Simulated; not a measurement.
Computed results, one entry a study.

**ScCl3 monolayer in a perpendicular field**

The cell holds 8 atoms: 6 Cl and 2 Sc. Cell: a = 6.370 Å, b = 6.370 Å, c = 20.846 Å, α = 90.0°, β = 90.0°, γ = 120.0°. Vacuum lies along c.

```xyz
8
Lattice="6.3704 0.0000 0.0000 -3.1852 5.5169 0.0000 0.0000 0.0000 20.8464" Properties=species:S:1:pos:R:3
Cl    4.0847    0.0000    9.0000
Cl   -2.0423    3.5374    9.0000
Cl    1.1429    1.9795    9.0000
Sc    0.0000    3.6780   10.4232
Sc    3.1852    1.8390   10.4232
Cl    2.2857    0.0000   11.8464
Cl   -1.1429    1.9795   11.8464
Cl    2.0423    3.5374   11.8464
```

- method: plane-wave DFT, PBE-D3(BJ), built-in PAW (and 1 further level or step)
- program: unnamed code
- settings of one run: cutoff 420 eV, 12×12×1 k-mesh, smearing width 0.02585 eV, 1 layers, stack ScCl3 monolayer
- cost: 4 runs, 3.8 min in all on 2 threads of Arm Neoverse V2, shared host (the runs of this entry)
- notes: The program’s warnings: xc potential rough in thin density. Semilocal functionals give gaps that are too small, and excitons are not included.
- gap without field: 3.87 eV
- ionisation energy, upper face: 8.16 eV
- electron affinity, upper face: 4.29 eV
- equivalent conductor thickness, atoms held: 3.99 Å

The induced dipole equals that of a perfect conductor 3.99 Å thick, while the outer atoms lie 2.85 Å apart; an out-of-plane ε follows only once a thickness t is chosen, by 1 − 1/ε = 3.99 Å / t. The gap stays within 0.01 eV of 3.87 eV over the fields run, up to 0.1 V/Å in size.

[Logs are printed without paths, hosts, clocks, repeated set-up lines and the standing remarks that a program may print on its own settings, such as how far it seeks lower states.]

[Hosts, paths, dates, database ids (printed as entryN), source tags and the programs' standing remarks are cut or masked in the printed files.]

[Maps of the electrostatic potential energy from the program leave out the sawtooth potential of an applied field or a dipole correction, so their vacuum need not be flat; planar profiles and work functions include it.]
